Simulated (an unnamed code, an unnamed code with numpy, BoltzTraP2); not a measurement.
**BaCaTe2 (invented, alpha-NaFeO2 type): deformation potentials from strained cells**

Wanted: volume and shear deformation potentials of BaCaTe2 (invented, alpha-NaFeO2 type), with elastic constants from the same runs. The cell was relaxed beforehand at this level; its volume lies 6.6 % under that of the starting entry.

Calculated with the unnamed code; DFT PBEsol, scalar-relativistic, plane waves, PAW.

This is a report of a sequence of runs, with most program output left out.

### 1. Set-up

Symmetry: R-3m, No. 166, trigonal system. The conventional cell has a = 4.677 Å, b = 4.677 Å, c = 22.940 Å, α = 90.00°, β = 90.00°, γ = 120.00°. Nearest to Ca lie 6 Te at 3.20 Å. Nearest to Ba lie 6 Te at 3.42 Å. Nearest to Te lie 3 Ca at 3.20 Å and 3 Ba at 3.42 Å. Farther neighbours and most contacts between anions are not listed.

### 2. Tighter thresholds

The runs that follow take small differences, which need a base closer to rest than an ordinary relaxation gives.

Contents of input.yaml:

```yaml
crystal:
  lattice:
    - [2.3384747817, 1.3501188816, 7.6466576115]
    - [-2.3384747817, 1.3501188816, 7.6466576115]
    - [0.0, -2.7002382525, 7.6466575251]
  atoms:
    - { symbol: Ca, position: [1.0, 0.0, 0.0] }
    - { symbol: Ba, position: [0.5, 0.5, 0.5] }
    - { symbol: Te, position: [0.2584841842, 0.2584841842, 0.2584841842] }
    - { symbol: Te, position: [0.7415158158, 0.7415158158, 0.7415158158] }
kpoints:
  mp_grid: { grid: [9, 9, 9] }
hamiltonian:
  xc: pbesol
scf:
  occupations: { method: fixed }
output:
  forces: true
  stress: true
  eigenvalues: true
relax:
  adjacent_minimum: "off"
  f_tol: 0.001
  max_steps: 60
  cell: { stress_tol: 0.01 }
```

On the command line:

```console
dft run input.yaml --threads 2 --pin off --max-ram 5120MiB --backend cpu --events-out ev --progress --plain --runs-dir out
```

Run time: 34 s. Hardware: 2 threads of Arm Neoverse V2, shared host; peak memory 0.62 GiB.

Little changed from the start: no atom moved by 0.005 Å and no cell edge by 0.1 %.

Numbers from this step:

```yaml
free_energy: -21466.1903 eV
pressure: -0.001012 GPa
energy_per_atom: -5366.5476 eV
volume_per_atom: 36.22 Å³
vbm_k: 0, 0, 0
cbm_k: 0.1111, -0.4444, -0.4444
gap_on_the_ground_state_mesh: 1.316 eV
direct_gap_on_the_ground_state_mesh: 2.029 eV
```

### 3. Curvature at the band edges

Central differences along 13 directions give the curvature at each extremum. Two step lengths are used, which the caption names.

Contents of input.yaml:

```yaml
crystal:
  lattice:
    - [2.3379872099, 1.3498373818, 7.6505834334]
    - [-2.3379872099, 1.3498373818, 7.6505834334]
    - [0.0, -2.6996752532, 7.6505833471]
  atoms:
    - { symbol: Ca, position: [1.0, 0.0, 0.0] }
    - { symbol: Ba, position: [0.5, 0.5, 0.5] }
    - { symbol: Te, position: [0.2584888516, 0.2584888516, 0.2584888516] }
    - { symbol: Te, position: [0.7415111484, 0.7415111484, 0.7415111484] }
kpoints:
  mp_grid: { grid: [9, 9, 9] }
hamiltonian:
  xc: pbesol
scf:
  occupations: { method: gaussian, width: 0.01 }
  n_extra_bands: 10
output:
  eigenvalues: true
  eigenstates:
    kpoints:
      - [0.0, -0.5, -0.5]
      - [0.002976818, -0.502976818, -0.5]
      - [0.001718666, -0.498281334, -0.503437333]
      - [0.009741025, -0.490258975, -0.490258975]
      - [0.003320209, -0.500889647, -0.502430562]
      - [0.000889647, -0.503320209, -0.497569438]
      - [0.008992873, -0.495216983, -0.493112055]
      - [-0.004783017, -0.508992873, -0.506887945]
      [... 98 more points cut here ...]
checkpoint:
  read: start.run
  write: ck
  compress: false
  write_wavefunctions: false
  write_every: 100000
```

It took 20 s on 2 threads; peak memory 0.6 GiB; 40 s of CPU time.

Numbers from this step:

* gap: 1.285 eV
* least direct gap at the extrema: 2.017 eV

Principal masses from central differences at 0.008 and 0.03 1/Å; none where several bands meet, where no mass tensor could be fitted or where the gap at the point is too small for a parabola. Band extrema:

```tsv
band	point	k1	k2	k3	valleys in the zone	degeneracy	E - E_VBM (eV)	direct gap there (eV)	m1 (m_e)	m2 (m_e)	m3 (m_e)	DOS mass of one valley (m_e)	conductivity mass (m_e)	non-parabolicity (1/eV)
conduction	F	0	-0.5	-0.5	3	1	1.285	2.017	0.244	0.262	1.35	0.442	0.347	-
valence	Γ	0	0	0	1	1	0	2.693	0.18	0.509	0.509	0.36	0.316	-
```

The refined gap is 1.285 eV, 31 meV under the value on the ground-state mesh, which misses an extremum. Spin–orbit coupling is left out, and with these heavy atoms it can move the edges and change the masses.

### 4. Strained cell: uniform, +0.5 %

Uniform scaling of the cell gives the volume potentials and the stiffness against it.

The cell differs from the one that the last finished run ended in (a 8.113 → 8.153 Å, b 8.113 → 8.153 Å, c 8.113 → 8.153 Å).

Contents of input.yaml:

```yaml
crystal:
  lattice:
    - [2.349677146, 1.3565865687, 7.6888363506]
    - [-2.349677146, 1.3565865687, 7.6888363506]
    - [0.0, -2.7131736295, 7.6888362638]
  atoms:
    - { symbol: Ca, position: [1.0, 0.0, 0.0] }
    - { symbol: Ba, position: [0.5, 0.5, 0.5] }
    - { symbol: Te, position: [0.2584888516, 0.2584888516, 0.2584888516] }
    - { symbol: Te, position: [0.7415111484, 0.7415111484, 0.7415111484] }
kpoints:
  mp_grid: { grid: [6, 6, 6] }
hamiltonian:
  xc: pbesol
scf:
  occupations: { method: gaussian, width: 0.01 }
  n_extra_bands: 7
output:
  forces: true
  stress: true
  eigenvalues: true
  eigenstates:
    kpoints: [[0.0, 0.5, 0.5], [0.5, 0.0, 0.5], [0.5, 0.5, 0.0], [0.0, 0.0, 0.0]]
  write_potential: true
  volumetric_format: npy
relax:
  adjacent_minimum: "off"
  f_tol: 0.002
  max_steps: 30
```

Run time: 15 s. Hardware: 2 threads; peak memory 0.49 GiB; 28 s of CPU time.

Hardly anything moved in the relaxation; the energy changed by under 0.2 meV an atom.

From the run's Fermi level; bands 1 to 26 are filled. Levels at the listed points:

```tsv
k1	k2	k3	band 24 (eV)	band 25 (eV)	band 26 (eV)	band 27 (eV)	band 28 (eV)	band 29 (eV)
0	0.5	0.5	-1.851	-1.521	-1.384	0.6629	3.017	3.18
0.5	0	0.5	-1.851	-1.521	-1.384	0.6629	3.017	3.18
0.5	0.5	0	-1.851	-1.521	-1.384	0.6629	3.017	3.18
0	0	0	-0.7508	-0.7508	-0.6628	2.012	2.18	2.204
```

The pressure is -0.52 GPa.

### 5. Strained cell: uniform, -0.5 %

The same strain reversed: the difference of the two runs gives the linear term.

The cell differs from the one that the last finished run ended in (a 8.153 → 8.072 Å, b 8.153 → 8.072 Å, c 8.153 → 8.072 Å).

Edit input.yaml of step 4 so:

```diff
@@ -2,5 +2,5 @@
   lattice:
-    - [2.349677146, 1.3565865687, 7.6888363506]
-    - [-2.349677146, 1.3565865687, 7.6888363506]
-    - [0.0, -2.7131736295, 7.6888362638]
+    - [2.3262972739, 1.3430881949, 7.6123305163]
+    - [-2.3262972739, 1.3430881949, 7.6123305163]
+    - [0.0, -2.6861768769, 7.6123304303]
   atoms:
```

Elapsed: 14 s, on 2 threads; peak memory 0.48 GiB; 28 s of CPU time.

Hardly anything moved in the relaxation; the energy changed by under 0.2 meV an atom.

From the run's Fermi level; bands 1 to 26 are filled. Levels at the listed points:

```tsv
k1	k2	k3	band 24 (eV)	band 25 (eV)	band 26 (eV)	band 27 (eV)	band 28 (eV)	band 29 (eV)
0	0.5	0.5	-1.876	-1.51	-1.363	0.6211	3.119	3.252
0.5	0	0.5	-1.876	-1.51	-1.363	0.6211	3.119	3.252
0.5	0.5	0	-1.876	-1.51	-1.363	0.6211	3.119	3.252
0	0	0	-0.716	-0.716	-0.621	2.073	2.216	2.216
```

The pressure is 0.56 GPa.

### 6. Strained cell: along x, +0.5 %

A stretch along x gives the potentials and stresses for that axis.

The cell differs from the one that the last finished run ended in (a 8.072 → 8.116 Å, b 8.072 → 8.116 Å, c 8.072 → 8.113 Å).

Edit input.yaml of step 5 so:

```diff
@@ -2,5 +2,5 @@
   lattice:
-    - [2.3262972739, 1.3430881949, 7.6123305163]
-    - [-2.3262972739, 1.3430881949, 7.6123305163]
-    - [0.0, -2.6861768769, 7.6123304303]
+    - [2.349677146, 1.3498373818, 7.6505834334]
+    - [-2.349677146, 1.3498373818, 7.6505834334]
+    - [0.0, -2.6996752532, 7.6505833471]
   atoms:
```

The job ended after 20 s (2 threads; peak memory 0.57 GiB).

No atom moved by 0.005 Å in the relaxation.

From the run's Fermi level; bands 1 to 26 are filled. Levels at the listed points:

```tsv
k1	k2	k3	band 24 (eV)	band 25 (eV)	band 26 (eV)	band 27 (eV)	band 28 (eV)	band 29 (eV)
0	0.5	0.5	-1.858	-1.519	-1.378	0.6463	3.047	3.204
0.5	0	0.5	-1.858	-1.519	-1.378	0.6463	3.047	3.204
0.5	0.5	0	-1.879	-1.543	-1.373	0.6462	3.043	3.195
0	0	0	-0.7555	-0.7396	-0.6462	2.051	2.181	2.195
```

### 7. Strained cell: along x, -0.5 %

The cell differs from the one that the last finished run ended in (γ 33.7 → 33.3°; other edges change by under 0.2 %).

Edit input.yaml of step 6 so:

```diff
@@ -2,4 +2,4 @@
   lattice:
-    - [2.349677146, 1.3498373818, 7.6505834334]
-    - [-2.349677146, 1.3498373818, 7.6505834334]
+    - [2.3262972739, 1.3498373818, 7.6505834334]
+    - [-2.3262972739, 1.3498373818, 7.6505834334]
     - [0.0, -2.6996752532, 7.6505833471]
```

The job ended after 21 s (2 threads; peak memory 0.58 GiB; 41 s of CPU time).

Hardly anything moved in the relaxation; the energy changed by under 0.2 meV an atom.

From the run's Fermi level; bands 1 to 26 are filled. Levels at the listed points:

```tsv
k1	k2	k3	band 24 (eV)	band 25 (eV)	band 26 (eV)	band 27 (eV)	band 28 (eV)	band 29 (eV)
0	0.5	0.5	-1.867	-1.513	-1.37	0.6382	3.088	3.228
0.5	0	0.5	-1.867	-1.513	-1.37	0.6382	3.088	3.228
0.5	0.5	0	-1.847	-1.489	-1.375	0.6382	3.093	3.237
0	0	0	-0.7283	-0.7115	-0.6381	2.044	2.201	2.239
```

### 8. Strained cell: along z, +0.5 %

A stretch along z gives the potentials and stresses for that axis.

The cell differs from the one that the last finished run ended in (a 8.110 → 8.149 Å, b 8.110 → 8.149 Å, c 8.113 → 8.149 Å).

Edit input.yaml of step 7 so:

```diff
@@ -2,5 +2,5 @@
   lattice:
-    - [2.3262972739, 1.3498373818, 7.6505834334]
-    - [-2.3262972739, 1.3498373818, 7.6505834334]
-    - [0.0, -2.6996752532, 7.6505833471]
+    - [2.3379872099, 1.3498373818, 7.6888363506]
+    - [-2.3379872099, 1.3498373818, 7.6888363506]
+    - [0.0, -2.6996752532, 7.6888362638]
   atoms:
```

Run time: 14 s. Hardware: 2 threads; peak memory 0.49 GiB.

From the run's Fermi level; bands 1 to 26 are filled. Levels at the listed points:

```tsv
k1	k2	k3	band 24 (eV)	band 25 (eV)	band 26 (eV)	band 27 (eV)	band 28 (eV)	band 29 (eV)
0	0.5	0.5	-1.846	-1.499	-1.38	0.6554	3.061	3.21
0.5	0	0.5	-1.846	-1.499	-1.38	0.6554	3.061	3.21
0.5	0.5	0	-1.846	-1.499	-1.38	0.6554	3.061	3.21
0	0	0	-0.7234	-0.7234	-0.6553	2.013	2.226	2.226
```

### 9. Strained cell: along z, -0.5 %

The cell differs from the one that the last finished run ended in (a 8.149 → 8.077 Å, b 8.149 → 8.077 Å, c 8.149 → 8.077 Å, α 33.3 → 33.7°, β 33.3 → 33.7°, γ 33.3 → 33.7°).

Edit input.yaml of step 8 so:

```diff
@@ -2,5 +2,5 @@
   lattice:
-    - [2.3379872099, 1.3498373818, 7.6888363506]
-    - [-2.3379872099, 1.3498373818, 7.6888363506]
-    - [0.0, -2.6996752532, 7.6888362638]
+    - [2.3379872099, 1.3498373818, 7.6123305163]
+    - [-2.3379872099, 1.3498373818, 7.6123305163]
+    - [0.0, -2.6996752532, 7.6123304303]
   atoms:
```

It took 13 s on 2 threads; peak memory 0.48 GiB; 26 s of CPU time.

From the run's Fermi level; bands 1 to 26 are filled. Levels at the listed points:

```tsv
k1	k2	k3	band 24 (eV)	band 25 (eV)	band 26 (eV)	band 27 (eV)	band 28 (eV)	band 29 (eV)
0	0.5	0.5	-1.88	-1.533	-1.368	0.6293	3.075	3.222
0.5	0	0.5	-1.88	-1.533	-1.368	0.6293	3.075	3.222
0.5	0.5	0	-1.88	-1.533	-1.368	0.6293	3.075	3.222
0	0	0	-0.7439	-0.7439	-0.6292	2.087	2.194	2.194
```

### 10. Deformation potentials

Levels of different cells share no zero. Differences between bands need none; single edges are taken against a deep semicore band.

This step: DFT PBEsol, scalar-relativistic, plane waves, PAW (unnamed code with numpy post-processing).

Numbers from this step:

```yaml
modulus_for_uniform_scaling_voigt: 36 GPa
conduction_volume_potential: 5.875 eV, from the deepest semicore band
valence_volume_potential: 3.091 eV, from the deepest semicore band
longitudinal_constants: 60.6, 60.6, 56.2 GPa, along x, y and z of the run's Cartesian frame, ions relaxed
effective_acoustic_potentials: 5.72, 3.49 eV, electrons and holes, as the scattering model takes them: the volume part, with a shear part where a uniaxial potential or b and d were obtained; below cubic symmetry the r.m.s. over the strain directions that were run, each counted once
bulk_modulus: 36 GPa
volume_deformation_potential_of_the_gap: 2.784 eV, dE_gap/dlnV
pressure_coefficient_of_the_gap: -75.4 meV/GPa
```

Central differences at +-0.005; hydro per unit volume strain; mean over a degenerate set; potential at the nuclei: smooth potential under a Gaussian of 0.2 Å, mean over atoms; neither reference gives absolute potentials. Deformation, by row:

```tsv
strain	band	point	kx (Å⁻¹)	ky (Å⁻¹)	kz (Å⁻¹)	dE/d(strain), from the electrostatic potential at the nuclei (eV)	the same from the deepest semicore band (eV)	lowest branch less the mean (eV)	highest branch less the mean (eV)
hydro	conduction	F	0.672	0.388	-0.274	-	5.875	-	-
hydro	valence	Γ	0	0	0	-	3.091	-	-
xx	conduction	F	0.672	0.388	-0.274	-	6.54	-	-
xx	conduction	F	0	-0.776	-0.274	-	6.521	-	-
xx	valence	Γ	0	0	0	-	4.92	-	-
zz	conduction	F	0.672	0.388	-0.274	-	4.774	-	-
zz	valence	Γ	0	0	0	-	-0.446	-	-
```

One per cent more volume, by uniform scaling, moves the gap of 1.29 eV by +28 meV.

### 11. Results

```json
{
 "modulus for uniform scaling (Voigt)": "36 GPa",
 "conduction volume potential": "5.875 eV, from the deepest semicore band",
 "valence volume potential": "3.091 eV, from the deepest semicore band",
 "longitudinal constants": "60.6, 60.6, 56.2 GPa, along x, y and z of the run's Cartesian frame, ions relaxed",
 "effective acoustic potentials": "5.72, 3.49 eV, electrons and holes, as the scattering model takes them: the volume part, with a shear part where a uniaxial potential or b and d were obtained; below cubic symmetry the r.m.s. over the strain directions that were run, each counted once",
 "bulk modulus": "36 GPa",
 "volume deformation potential of the gap": "2.784 eV, dE_gap/dlnV",
 "pressure coefficient of the gap": "-75.4 meV/GPa"
}
```

In words: The gap changes by 2.78 eV per unit of uniform volume strain, and by -75 meV per GPa of hydrostatic pressure. Uniform shrinking of the cell narrows the gap. Differences between bands need no reference. Shifts of a single edge depend on the reference, and the one used here is not absolute. Spin–orbit coupling is left out, which can shift and split bands of the heavier elements. The structure was built on a prototype and is not known to exist; its stability against other structures was not tested.

[Launcher and loader lines and one remark on files are left out of these logs.]

[Logs are printed without paths, hosts, clocks, repeated set-up lines and the standing remarks that a program may print on its own settings, such as how far it seeks lower states.]

[Hosts, paths, dates, database ids (printed as entryN), source tags and the programs' standing remarks are cut or masked in the printed files.]
